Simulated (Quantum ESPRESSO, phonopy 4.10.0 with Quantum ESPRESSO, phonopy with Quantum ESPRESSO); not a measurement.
## WSe2, 1 layer: phonons by finite displacements

How does WSe2, 1 layer vibrate?

Program: Quantum ESPRESSO 7.5. Level of theory: DFT PBEsol+D3(BJ), plane waves, GBRV ultrasoft pseudopotentials (first level). Results are calculated unless marked as measured.

**1. Starting point**

The cell holds 3 atoms: 1 W and 2 Se. Its edges and angles: a = 3.280 Å, b = 3.280 Å, c = 18.360 Å, α = 90.0°, β = 90.0°, γ = 120.0°. Vacuum lies along c.

Structure file:

```xyz
3
Lattice="1.6400 -2.8406 0.0000 1.6400 2.8406 0.0000 0.0000 0.0000 18.3600" Properties=species:S:1:pos:R:3
W     1.6400    0.9469    9.1800
Se    1.6400   -0.9469   10.8600
Se    1.6400   -0.9469    7.5000
```

**2. The level's own cell, Quantum ESPRESSO PBEsol+D3(BJ)**

A level has its own equilibrium cell, which is sought here; levels that aren't relaxed below take the first one's cell. Plane waves with GBRV ultrasoft potentials: the basis doesn't move with the atoms and converges with the cutoff.

relax.py

```python
import os
import numpy as np
from ase.io import read, write
from ase.calculators.espresso import Espresso, EspressoProfile
from ase.constraints import FixSymmetry
from ase.optimize import BFGS
from ase.filters import FrechetCellFilter

def calculator(label):
    return Espresso(profile=EspressoProfile(command='mpirun -n 4 pw.x -nk 4', pseudo_dir=os.path.abspath('pseudo')), directory=label,
                    pseudopotentials={'W': 'W.upf', 'Se': 'Se.upf'}, kpts=(9, 9, 1),
                    input_data=dict(ecutwfc=54.0, ecutrho=324.0, occupations='smearing', smearing='gaussian', degauss=0.002, conv_thr=1e-10,
                                    mixing_beta=0.7, electron_maxstep=200, tprnfor=True, tstress=True, disk_io='none', vdw_corr='dft-d3', dftd3_version=4))

atoms = read('POSCAR')
atoms.set_constraint(FixSymmetry(atoms, symprec=1e-3))
atoms.calc = calculator('relax')
opt = BFGS(FrechetCellFilter(atoms, mask=[1, 1, 0, 0, 0, 1]), trajectory='relax.traj')
if not opt.run(fmax=0.002, steps=80):
    raise RuntimeError('relaxation not converged')
print('cell', atoms.cell.cellpar().round(4), 'volume per atom', round(atoms.get_volume() / len(atoms), 4))
```

POSCAR

```
W  Se
 1.0000000000000000
     1.6399999999999999   -2.8405633244129582    0.0000000000000000
     1.6399999999999999    2.8405633244129582    0.0000000000000000
     0.0000000000000000    0.0000000000000000   18.3599999999999994
 W   Se 
   1   2
Direct
  0.3333333333333333  0.6666666666666666  0.5000000000000000
  0.6666666666666666  0.3333333333333333  0.5915032679738562
  0.6666666666666666  0.3333333333333333  0.4084967320261438
```

On the command line:

```console
> python relax.py
```

The log of the run:

```text
[clock times left out]
Step          Energy          fmax
BFGS:    0    -3344.864903        0.438619
BFGS:    1    -3344.870935        0.335231
BFGS:    2    -3344.877690        0.127633
BFGS:    3    -3344.878203        0.114347
BFGS:    4    -3344.879743        0.001461
cell [  3.242   3.242  18.36   90.     90.    120.   ] volume per atom 55.7057
```

It took 2.8 min on 4 MPI ranks of Arm Neoverse N1, shared host; 11 min of CPU time.

Relaxation path:

```tsv
step	energy less that of the first step (eV)	largest force (eV/Å)	volume (Å³)
1	0.0000	0.2368	171.06
2	-0.0060	0.1317	170.35
3	-0.0128	0.1276	168.37
4	-0.0133	0.1143	168.18
5	-0.0148	0.0015	167.12
```

```tsv
cell as run	before	after	change
a (Å)	3.280	3.242	-1.2 %
b (Å)	3.280	3.242	-1.2 %
```

The relaxed structure:

```xyz
3
Lattice="1.6210 -2.8076 0.0000 1.6210 2.8076 0.0000 0.0000 0.0000 18.3600" Properties=species:S:1:pos:R:3
W     1.6210    0.9359    9.1800
Se    1.6210   -0.9359   10.8612
Se    1.6210   -0.9359    7.4988
```

Worked out from the results:

```yaml
area_per_atom: 3.034 Å²
```

The cutoff is raised for this step, since the stress converges more slowly than the forces and a low one would shrink the cell.

**3. Forces on displaced supercells, Quantum ESPRESSO PBEsol+D3(BJ) (own cell)**

Moving one atom of a 3×3×1 supercell by 0.02 Å and reading all forces gives a row of force constants; symmetry keeps the number of cells small.

forces.py

```python
import os
import numpy as np
from ase.io import read, write
from ase.calculators.espresso import Espresso, EspressoProfile
from glob import glob

def calculator(label):
    return Espresso(profile=EspressoProfile(command='mpirun -n 4 pw.x', pseudo_dir=os.path.abspath('pseudo')), directory=label,
                    pseudopotentials={'W': 'W.upf', 'Se': 'Se.upf'}, kpts=(3, 3, 1),
                    input_data=dict(ecutwfc=40.0, ecutrho=240.0, occupations='smearing', smearing='gaussian', degauss=0.002, conv_thr=1e-10,
                                    mixing_beta=0.7, electron_maxstep=200, tprnfor=True, tstress=False, disk_io='none', vdw_corr='dft-d3', dftd3_version=4))

forces = []
for name in sorted(glob('POSCAR-*')):
    atoms = read(name, format='vasp')
    atoms.calc = calculator(name.replace('POSCAR', 'disp'))
    forces.append(atoms.get_forces())
    print(name, 'energy', round(atoms.get_potential_energy(), 6), 'eV  largest force', round(float(abs(forces[-1]).max()), 5), 'eV/A', flush=True)
np.save('forces.npy', np.array(forces))
```

POSCAR

```
W  Se
 1.0000000000000000
     1.6209839077794632   -2.8076264865255736    0.0000000000000000
     1.6209839077794632    2.8076264865255736    0.0000000000000000
     0.0000000000000000    0.0000000000000000   18.3599999999999959
 W   Se 
   1   2
Direct
  0.3333333333333333  0.6666666666666666  0.5000000000000000
  0.6666666666666666  0.3333333333333333  0.5915692000000000
  0.6666666666666666  0.3333333333333333  0.4084308000000000
```

displace.py

```python
import phonopy
from phonopy.interface.calculator import read_crystal_structure, write_supercells_with_displacements

cell, info = read_crystal_structure('POSCAR', interface_mode='vasp')
ph = phonopy.Phonopy(cell, supercell_matrix=[3, 3, 1], primitive_matrix='P')
ph.generate_displacements(distance=0.02, is_diagonal=False)
write_supercells_with_displacements('vasp', ph.supercell, ph.supercells_with_displacements)
ph.save('phonopy_disp.yaml')
print(len(ph.supercells_with_displacements), 'displaced supercells of', len(ph.supercell), 'atoms')
```

On the command line:

```console
> python displace.py
> python forces.py
```

The log of the run:

```text
POSCAR-001 energy -30103.220527 eV  largest force 0.39969 eV/A
POSCAR-002 energy -30103.219507 eV  largest force 0.56244 eV/A
POSCAR-003 energy -30103.222764 eV  largest force 0.20312 eV/A
POSCAR-004 energy -30103.222339 eV  largest force 0.28444 eV/A
POSCAR-005 energy -30103.221954 eV  largest force 0.3126 eV/A
```

The job ended after 84 min (4 MPI ranks; 5.6 h of CPU time).

The largest force components lie between 0.20 and 0.56 eV/Å. The forces are taken at 40 Ry, well under the cutoff of the relaxation, so they carry a larger basis error.

**4. Force constants by phonopy, Quantum ESPRESSO PBEsol+D3(BJ) (own cell)**

Forces over shifts give the constants, symmetry fills in the rest, and the drift of the forces is removed so that the acoustic modes vanish at Γ. Only wavevectors that fit the supercell are exact.

phonons.py

```python
import numpy as np
import phonopy

ph = phonopy.load('phonopy_disp.yaml', produce_fc=False, is_nac=False)
f = np.load('forces.npy')
ph.forces = f - f.mean(axis=1, keepdims=True)
ph.produce_force_constants()
ph.symmetrize_force_constants()
ph.run_mesh([3, 3, 1], is_gamma_center=True)
for q, w, x in zip(ph.mesh.qpoints, ph.mesh.weights, ph.mesh.frequencies):
    print('q', np.round(q, 4), 'weight', w, 'THz', np.round(x, 3))
ph.run_mesh([15, 15, 1], is_gamma_center=True)
ph.run_thermal_properties(temperatures=[100, 300], cutoff_frequency=0.05)
for t, F, S, C in zip(*ph.thermal_properties.thermal_properties):
    print(f'T {t:.0f} K  F {F:.3f} kJ/mol  S {S:.3f} J/K/mol  Cv {C:.3f} J/K/mol')
```

On the command line:

```console
> python phonons.py
```

The log of the run:

```text
q [0. 0. 0.] weight 1 THz [-0.    -0.     0.     5.255  5.255  7.493  7.493  7.518  9.386]
q [0.3333 0.     0.    ] weight 6 THz [2.711 2.764 3.827 5.698 6.537 6.722 7.393 8.108 8.198]
q [0.3333 0.3333 0.    ] weight 2 THz [2.986 3.747 4.289 6.317 6.456 6.504 7.758 7.784 7.842]
T 100 K  F 9.261 kJ/mol  S 27.803 J/K/mol  Cv 41.545 J/K/mol
T 300 K  F -3.365 kJ/mol  S 91.787 J/K/mol  Cv 69.113 J/K/mol
```

Worked out from the results:

```yaml
share_of_modes_beyond_3i_cm_minus1_on_the_dense_interpolated_mesh: 0
mean_frequency: 191.1 cm⁻¹
lowest_frequency_on_the_path: 0 cm⁻¹
highest_optical_zone_centre_mode_no_lo_to_term: 313.1 cm⁻¹
lowest_optical_zone_centre_mode: 175.3 cm⁻¹
lowest_mode_on_the_q_mesh_acoustic_ones_at_the_zone_centre_apart: 90.42 cm⁻¹
zero_point_energy_per_atom: 35.52 meV
heat_capacity_at_300_k: 23.07 J/(mol atoms K)
vibrational_entropy_at_300_k: 30.76 J/(mol atoms K)
```

No LO-TO term; unit eigenvectors of the mass-weighted matrix. The modes at Γ (shares of kinetic energy by element, %):

```tsv
mode	frequency (cm⁻¹)	W %	Se %
1	0.0	54	46
2	0.0	54	46
3	0.0	54	46
4	175.3	0	100
5	175.3	0	100
6	249.9	46	54
7	249.9	46	54
8	250.8	0	100
9	313.1	46	54
```

Displacements in mode 5 (175.3 cm⁻¹), the largest set to 1:
```
W1   0.00  0.00  0.00
Se2  0.63  1.00  0.00
Se3 -0.63 -1.00  0.00
```

Displacements in mode 7 (249.9 cm⁻¹), the largest set to 1:
```
W1   0.00  0.86  0.00
Se2  0.00 -1.00  0.00
Se3  0.00 -1.00  0.00
```

Frequencies (cm⁻¹) at each irreducible wavevector; negative means imaginary. Frequencies by wavevector:

```tsv
q (fractions)	star	mode 1	mode 2	mode 3	mode 4	mode 5	mode 6	mode 7	mode 8	mode 9
0 0 0	1	0	0	0	175.3	175.3	249.9	249.9	250.8	313.1
0.3333 0 0	6	90.42	92.19	127.7	190.1	218.1	224.2	246.6	270.4	273.5
0.3333 0.3333 0	2	99.62	125	143.1	210.7	215.3	217	258.8	259.7	261.6
```

Phonopy, no LO-TO term. The phonon branches at the labelled points (cm⁻¹):

```tsv
point	branch 1	branch 2	branch 3	branch 4	branch 5	branch 6	branch 7	branch 8	branch 9
Γ	0	0	0	175	175	250	250	251	313
halfway	65	75	112	185	209	225	248	270	286
M	103	122	133	195	216	230	245	266	269
halfway	106	122	133	206	214	222	253	262	266
K	100	125	143	211	215	217	259	260	262
halfway	76	88	117	190	213	222	250	269	280
Γ	0	0	0	175	175	250	250	251	313
```

The phonon branches as a text plot (rows in cm⁻¹):

```
    307 |******                                           *******
    294 |      ***                                    ****
    280 |         ****                              **
    267 |    ***********************************************
    254 |***********            *********************************
    241 | *****     ************                            ****
    228 |      *********************                ********
    215 |         ************************************
    202 |        *            *******         ****    ****
    189 |    **** ************                    ******  ****
    176 |*********                                      *********
    163 |
    150 |
    137 |               ************************
    124 |           ****   *******************  ****
    111 |         **     **     *****         ****  ****
     98 |        *    **********     *********  ****    **
     85 |      **   ****                          ****
     72 |         **                                ****  **
     59 |    *******                                  ****
     46 |   ***  *                                      ******
     33 |   *  **                                         ****
     20 | *****                                             ****
      7 |***                                                  ***
         Γ                   M           K                      Γ
```

The phonon density of states has structure finer than the step of the table below, so its rows give means over 10 cm⁻¹, whole bins alone (the curve runs from -10 to 332 cm⁻¹). Peaks (cm⁻¹: height): Se 104.2: 0.0302, 194.6: 0.0473, 218.3: 0.122, 248.5: 0.0559, 267.9: 0.101; W 104.2: 0.0454, 130.0: 0.0337, 248.5: 0.0508, 267.9: 0.0559.

Phonopy on the run's constants, 21x21x1 mesh, Gaussian sigma 2.4 cm-1. Phonon density of states against wavenumber; means over each step; values in 1/cm⁻¹/cell:

```tsv
wavenumber (cm⁻¹)	Se	W
0	3.9e-4	4.5e-4
10	0.00123	0.00139
20	0.00221	0.00245
30	0.00309	0.00338
40	0.00398	0.00428
50	0.00485	0.00517
60	0.00536	0.00571
70	0.00680	0.00730
80	0.00891	0.00966
90	0.0117	0.0128
100	0.0230	0.0313
110	0.0166	0.0233
120	0.0193	0.0248
130	0.0193	0.0284
140	0.00575	0.00669
150	1.7e-4	1.8e-4
160	0	0
170	0.00231	9.5e-7
180	0.0234	4.7e-5
190	0.0370	1.8e-4
200	0.0381	3.7e-4
210	0.0509	4.6e-4
220	0.103	0.00201
230	0.0333	0.00224
240	0.00945	0.00572
250	0.0412	0.0368
260	0.0420	0.0285
270	0.0660	0.0380
280	0.00754	0.00692
290	0.00515	0.00477
300	0.00435	0.00388
310	0.00305	0.00265
320	1.5e-4	1.3e-4
```

Harmonic thermodynamic functions per atom, summed by phonopy over a mesh off the zone centre; melting is ignored. Thermodynamic functions:

```tsv
T (K)	F_vib (meV/atom)	S (J/mol-atom/K)	C_V (J/mol-atom/K)
0	35.52	0	0
50	35.02	2.876	5.444
100	31.9	9.394	13.88
200	15.44	21.77	21.04
300	-12.03	30.76	23.07
400	-47.57	37.52	23.86
500	-89.34	42.89	24.24
600	-136.2	47.34	24.45
700	-187.2	51.12	24.58
800	-241.9	54.4	24.67
900	-299.9	57.31	24.72
1000	-360.6	59.92	24.77
```

The lowest mode on the 3×3×1 mesh, acoustic ones at Γ apart, lies at 90 cm⁻¹.

**5. The level's own cell, Quantum ESPRESSO PBEsol+D2**

A level has its own equilibrium cell, which is sought here; levels that aren't relaxed below take the first one's cell. Plane waves with GBRV ultrasoft potentials: the basis doesn't move with the atoms and converges with the cutoff.

The potential files stay those of the level before.

This step: DFT PBEsol+D2, plane waves, GBRV ultrasoft pseudopotentials (Quantum ESPRESSO 7.5).

Edit relax.py of step 2 so:

```diff
@@ -12,3 +12,3 @@
                     input_data=dict(ecutwfc=54.0, ecutrho=324.0, occupations='smearing', smearing='gaussian', degauss=0.002, conv_thr=1e-10,
-                                    mixing_beta=0.7, electron_maxstep=200, tprnfor=True, tstress=True, disk_io='none', vdw_corr='dft-d3', dftd3_version=4))
+                                    mixing_beta=0.7, electron_maxstep=200, tprnfor=True, tstress=True, disk_io='none', vdw_corr='grimme-d2'))
```

POSCAR is that of step 3.

On the command line:

```console
> python relax.py
```

The log of the run:

```text
[clock times left out]
Step          Energy          fmax
BFGS:    0    -3345.097749        0.253738
BFGS:    1    -3345.099514        0.215233
BFGS:    2    -3345.105390        0.127667
BFGS:    3    -3345.105887        0.102813
BFGS:    4    -3345.106540        0.012855
BFGS:    5    -3345.106543        0.002508
BFGS:    6    -3345.106542        0.000057
cell [  3.2766   3.2766  18.36    90.      90.     120.    ] volume per atom 56.9039
```

Elapsed: 3.8 min, on 4 MPI ranks; 15 min of CPU time.

The steps of the relaxation:

```tsv
step	energy less that of the first step (eV)	largest force (eV/Å)	volume (Å³)
1	0.0000	0.0303	167.12
2	-0.0018	0.0494	167.52
3	-0.0076	0.1277	170.15
4	-0.0081	0.1028	170.45
5	-0.0088	0.0129	170.81
6	-0.0088	0.0012	170.74
7	-0.0088	0.0001	170.71
```

```tsv
cell as run	before	after	change
a (Å)	3.242	3.277	+1.1 %
b (Å)	3.242	3.277	+1.1 %
```

The atoms that moved most (Å, along periodic axes as changes of fractional coordinates times the final cell, across vacuum about the mean position):

```tsv
atom	dx	dy	dz	length
Se2	0.000	0.000	-0.015	0.015
Se3	0.000	0.000	0.015	0.015
```

The relaxed structure:

```
W Se
1.0
     1.63832   -2.83766    0.00000
     1.63832    2.83766    0.00000
     0.00000    0.00000   18.36000
W Se
1 2
Direct
  0.33333 0.66667 0.50000
  0.66667 0.33333 0.59076
  0.66667 0.33333 0.40924
```

Worked out from the results:

```yaml
area_per_atom: 3.099 Å²
```

The cutoff is raised for this step, since the stress converges more slowly than the forces and a low one would shrink the cell.

**6. Displaced cells, Quantum ESPRESSO PBEsol+D2 (own cell)**

Edit forces.py of step 3 so:

```diff
@@ -10,3 +10,3 @@
                     input_data=dict(ecutwfc=40.0, ecutrho=240.0, occupations='smearing', smearing='gaussian', degauss=0.002, conv_thr=1e-10,
-                                    mixing_beta=0.7, electron_maxstep=200, tprnfor=True, tstress=False, disk_io='none', vdw_corr='dft-d3', dftd3_version=4))
+                                    mixing_beta=0.7, electron_maxstep=200, tprnfor=True, tstress=False, disk_io='none', vdw_corr='grimme-d2'))
```

POSCAR

```
W  Se
 1.0000000000000000
     1.6383246943145320   -2.8376616098475194    0.0000000000000000
     1.6383246943145324    2.8376616098475194    0.0000000000000000
     0.0000000000000000    0.0000000000000000   18.3599999999999959
 W   Se 
   1   2
Direct
  0.3333333333333334  0.6666666666666667  0.5000000000000000
  0.6666666666666667  0.3333333333333334  0.5907637000000000
  0.6666666666666667  0.3333333333333334  0.4092363000000000
```

displace.py is that of step 3.

On the command line:

```console
> python displace.py
> python forces.py
```

The log of the run:

```text
POSCAR-001 energy -30105.260625 eV  largest force 0.36042 eV/A
POSCAR-002 energy -30105.259392 eV  largest force 0.53724 eV/A
POSCAR-003 energy -30105.262539 eV  largest force 0.19131 eV/A
POSCAR-004 energy -30105.262012 eV  largest force 0.27908 eV/A
POSCAR-005 energy -30105.261692 eV  largest force 0.30333 eV/A
```

Elapsed: 85 min, on 4 MPI ranks; 5.6 h of CPU time.

The largest force components lie between 0.19 and 0.54 eV/Å. The forces are taken at 40 Ry, well under the cutoff of the relaxation, so they carry a larger basis error.

(Part 1 of 2 ends here.)

[Host names and launcher messages were left out of these logs when they were recorded.]

[Logs are printed without paths, hosts, clocks, repeated set-up lines and the standing remarks that a program may print on its own settings, such as how far it seeks lower states.]

[Hosts, paths, dates, database ids (printed as entryN), source tags and the programs' standing remarks are cut or masked in the printed files.]
